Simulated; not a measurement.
# KTiS2 in the alpha-NaFeO2 structure: Hubbard U from linear response, part 3 of 3

Linear response gives U from how a shell's filling answers a small shift of its potential. The runs below do this for KTiS2 in the alpha-NaFeO2 structure.

functionals named at each step; plane waves, U on orthogonalised atomic orbitals unless named otherwise, collinear spin, no spin–orbit coupling.

So far, computed U (eV): step 3 (PBE, q-mesh 2×2×2) 4.60; step 11 (cell volume -8.0 %, magnetic order ferro +, point 8) 4.52; step 12 (cell volume +8.0 %, magnetic order ferro +, point 9) 4.68; step 13 (cell volume +4.0 %, magnetic order ferro +, point 10) 4.63; step 14 (cell volume -4.0 %, magnetic order ferro +, point 11) 4.56.

### Step 15. PBE, q-mesh 2×2×2, no spin

Level of this step: PBE with U on Ti d by linear response, ortho-atomic projectors.

The response belongs to the state on which it is measured, so another spin state can give another U.

Input file input.yaml:

```yaml
crystal:
  lattice:
    - [1.799228054, 1.038784801, 6.94598067]
    - [-1.799228054, 1.038784801, 6.94598067]
    - [0.0, -2.077569602, 6.94598067]
  atoms:
    - { symbol: K, position: [0.0, 0.0, 0.0] }
    - { symbol: Ti, position: [0.5, 0.5, 0.5] }
    - { symbol: S, position: [0.231424839, 0.231424839, 0.231424839] }
    - { symbol: S, position: [0.768575161, 0.768575161, 0.768575161] }
kpoints:
  mp_grid: { grid: [6, 6, 6] }
hamiltonian:
  xc: pbe
  hubbard:
    sites: [{ species: Ti, l: d, u_eff: linear-response }]
    projectors: ortho-atomic
    lr: { qmesh: [2, 2, 2] }
scf:
  occupations: { method: fermi_dirac, width: 0.05 }
output:
  eigenvalues: true
magnetization:
  spin_polarized: false
```

Run with:

```console
$ dft run input.yaml --threads 4 --pin off --max-ram 8192MiB --backend cpu --events-out ev --progress --plain --runs-dir out
```

Numbers of over 12 decimals in the logs are rounded to 6 here.

Output:

```text
[...]
LR-U cycle 1: input U_eff = [0.000] eV
Crystal: 4 atoms, lattice volume = 77.893 Å³
Basis set: ecut = 420 eV, 1499 PW (Γ), FFT grids on a1−a3, a2−a3, a3
Bands: 21, of which v1, the nominal top of the filled ones, is band 17 counted from 1 (16 counted from 0)
Symmetry: 12 space group operations
[...]
k-points: 32 of 216
[...]
--- Band table (eV; the first three rows and the last of 32) ---
  k-point 0: bands = [... 13 lower, 7.4402, 7.9807, 7.9807, 9.5926, 9.5926, 10.7454, 12.0449, 12.0449]
  k-point 1: bands = [... 13 lower, 6.5305, 7.3943, 7.4300, 9.7229, 10.1851, 11.0502, 11.7121, 11.9478]
  k-point 2: bands = [... 13 lower, 5.9896, 6.7286, 6.8341, 9.6315, 10.7381, 11.4682, 11.8213, 11.9929]
  k-point 31: bands = [... 13 lower, 6.3763, 7.8418, 7.8418, 9.6081, 9.6081, 11.1248, 12.3675, 12.3675]
Occupation matrices written to <dir>
[key lines of the parts left out:]
SCF converged after 10 iterations
Free energy (F): -5842.364865 eV
Fermi energy:    9.945041 eV
```

It took 24 s on 4 threads of Arm Neoverse V1, shared host; peak memory 0.57 GiB; 92 s of CPU time.

The response of each shell:

| site | electrons | χ₀ (1/eV) | χ (1/eV) | U (eV) |
| --- | --- | --- | --- | --- |
| Ti2 | 2.792 | -1.761 | -0.1891 | 4.70 |

For Ti2 the on-site elements alone give 1/χ₀ − 1/χ = 4.72 eV, the inverses of the full matrices 4.58 eV, and the program reports 4.70 eV, after an interpolation towards a dense mesh that it makes on unshifted meshes and on single cells of several shells. The state, moments and gap printed next belong to the closing SCF at this U.

Numbers from this step:

- magnetization: 0 μB
- final state: non-magnetic

U on Ti is 4.70 eV here against 4.60 eV (+2 %) in the run that differs in the spin state alone (PBE, q-mesh 2×2×2), at 0.35 times its CPU time.

Spin is switched off in this run, so a non-magnetic state is imposed, not found.

### Step 16. PBE, q-mesh 2×2×2, from U = 3 eV

The response is now measured on a state that already has a U. Where the value that comes out equals the one put in, U is self-consistent.

Input file input.yaml:

```yaml
crystal:
  lattice:
    - [1.799228054, 1.038784801, 6.94598067]
    - [-1.799228054, 1.038784801, 6.94598067]
    - [0.0, -2.077569602, 6.94598067]
  atoms:
    - { symbol: K, position: [0.0, 0.0, 0.0] }
    - { symbol: Ti, position: [0.5, 0.5, 0.5], spin: 0.9 }
    - { symbol: S, position: [0.231424839, 0.231424839, 0.231424839] }
    - { symbol: S, position: [0.768575161, 0.768575161, 0.768575161] }
magnetization:
  spin_polarized: true
kpoints:
  mp_grid: { grid: [6, 6, 6] }
hamiltonian:
  xc: pbe
  hubbard:
    sites: [{ species: Ti, l: d, u_eff: linear-response, starting_u: 3.0 }]
    projectors: ortho-atomic
    lr: { qmesh: [2, 2, 2] }
scf:
  occupations: { method: fermi_dirac, width: 0.05 }
output:
  eigenvalues: true
```

Output:

```text
[...]
LR-U cycle 1: input U_eff = [3.000] eV
Crystal: 4 atoms, lattice volume = 77.893 Å³
Basis set: ecut = 420 eV, 1499 PW (Γ), FFT grids on a1−a3, a2−a3, a3
Bands: 21, of which v1, the nominal top of the filled ones, is band 17 counted from 1 (16 counted from 0)
Symmetry: 12 space group operations
[...]
k-points: 32 of 216
[...]
k-point 0 ↑: bands = [... 13 lower, 7.4814, 7.6634, 8.0421, 8.0421, 10.4064, 10.4064, 11.8041, 11.8041]
  k-point 1 ↑: bands = [... 13 lower, 6.4061, 7.4692, 7.5368, 7.9681, 10.5336, 10.7922, 11.4300, 11.7986]
  k-point 2 ↑: bands = [... 13 lower, 5.9952, 6.8034, 6.8432, 7.7790, 10.5597, 10.8718, 11.6966, 12.2310]
  k-point 31 ↓: bands = [... 13 lower, 6.4249, 7.8721, 7.8721, 10.9310, 10.9310, 12.3117, 12.4071, 12.5509]
Occupation matrices written to <dir>
[key lines of the parts left out:]
SCF converged after 24 iterations
Magnetization: 1.0000 μB (17.0000 up, 16.0000 down)
Free energy (F): -5843.903820 eV
Fermi energy:    9.282617 eV
```

Run time: 54 s. Hardware: 4 threads; peak memory 0.8 GiB; 3.5 min of CPU time.

The response of each shell:

```
site  electrons  χ₀ (1/eV)  χ (1/eV)  U (eV)
 Ti2      2.593    -0.4245   -0.1576    3.98
```

For Ti2 the on-site elements alone give 1/χ₀ − 1/χ = 3.99 eV, the inverses of the full matrices 3.98 eV, and the program reports 3.98 eV. The state, moments and gap printed next belong to the closing SCF at this U.

This step gave:

- magnetization: 1 μB
- final state: ferromagnetic
- largest moment: 0.827 μB

U on Ti is 3.98 eV here against 3.84 eV (+4 %) in the run that differs in the starting U alone (PBE, q-mesh 2×2×2, from U = 6 eV), at 1.1 times its CPU time.

### Step 17. Comparison

```
                                                 run  k-mesh  state of the response  U(Ti) (eV)  largest moment at that U (μB)  CPU time
                                   PBE, q-mesh 2×2×2   6×6×6           chosen order        4.60                           0.84   4.4 min
                                PBEsol, q-mesh 2×2×2   6×6×6           chosen order        4.60                           0.83   4.3 min
       PBE, q-mesh 2×2×2, 0.25 holes a magnetic atom   6×6×6           chosen order        4.69                           0.75   7.3 min
   PBE, q-mesh 2×2×2, 0.25 electrons a magnetic atom   6×6×6           chosen order        4.58                           0.99     7 min
                  PBE, q-mesh 2×2×2, from U = 1.5 eV   6×6×6           chosen order        4.31                           0.83   3.8 min
                                   LDA, q-mesh 2×2×2   6×6×6           chosen order        4.66                           0.83   4.2 min
                  PBE, q-mesh 2×2×2, from U = 4.5 eV   6×6×6           chosen order        3.89                           0.82   3.2 min
                    PBE, q-mesh 2×2×2, from U = 6 eV   6×6×6           chosen order        3.84                           0.82   3.2 min
PBE, q-mesh 2×2×2, isotropic strain to volume × 0.92   6×6×6           chosen order        4.52                           0.80   3.5 min
PBE, q-mesh 2×2×2, isotropic strain to volume × 1.08   6×6×6           chosen order        4.68                           0.88   4.2 min
PBE, q-mesh 2×2×2, isotropic strain to volume × 1.04   6×6×6           chosen order        4.63                           0.86   4.2 min
PBE, q-mesh 2×2×2, isotropic strain to volume × 0.96   6×6×6           chosen order        4.56                           0.82   3.8 min
                          PBE, q-mesh 2×2×2, no spin   6×6×6      spin switched off        4.70                              -      92 s
                    PBE, q-mesh 2×2×2, from U = 3 eV   6×6×6           chosen order        3.98                           0.83   3.5 min
```

### Step 18. Outcome

```yaml
range_of_u_ti_over_these_recipes: 3.84 to 4.70 eV
```

What this shows: Linear response puts U for Ti in KTiS2 in the alpha-NaFeO2 structure at 4.6 eV (PBE, q-mesh 2×2×2), and the recipes tried spread from 3.8 to 4.7 eV. U moves by 0.0096 eV for each per cent of volume on average. U out against U in: 4.31 at 1.5, 3.98 at 3, 3.89 at 4.5 and 3.84 at 6 eV; the two meet near 3.9 eV. The magnetic states on which the responses were measured: chosen order and spin switched off; 2 starts finished among the 2 run to choose the order. The cell was built from a prototype and relaxed; a distortion that needs a larger cell, or another structure that the compound may prefer, is not captured.

[Logs and program files are shortened in this print: banners, set-up blocks, solver, clock and traceback lines can be left out without a mark of their own.]

[Logs are printed without paths, hosts, clocks, repeated set-up lines and the standing remarks that a program may print on its own settings, such as how far it seeks lower states.]

[Hosts, paths, dates, database ids (printed as entryN), source tags and the programs' standing remarks are cut or masked in the printed files.]

[Where a cell is said to come from a database of computed structures, the database is the Materials Project.]
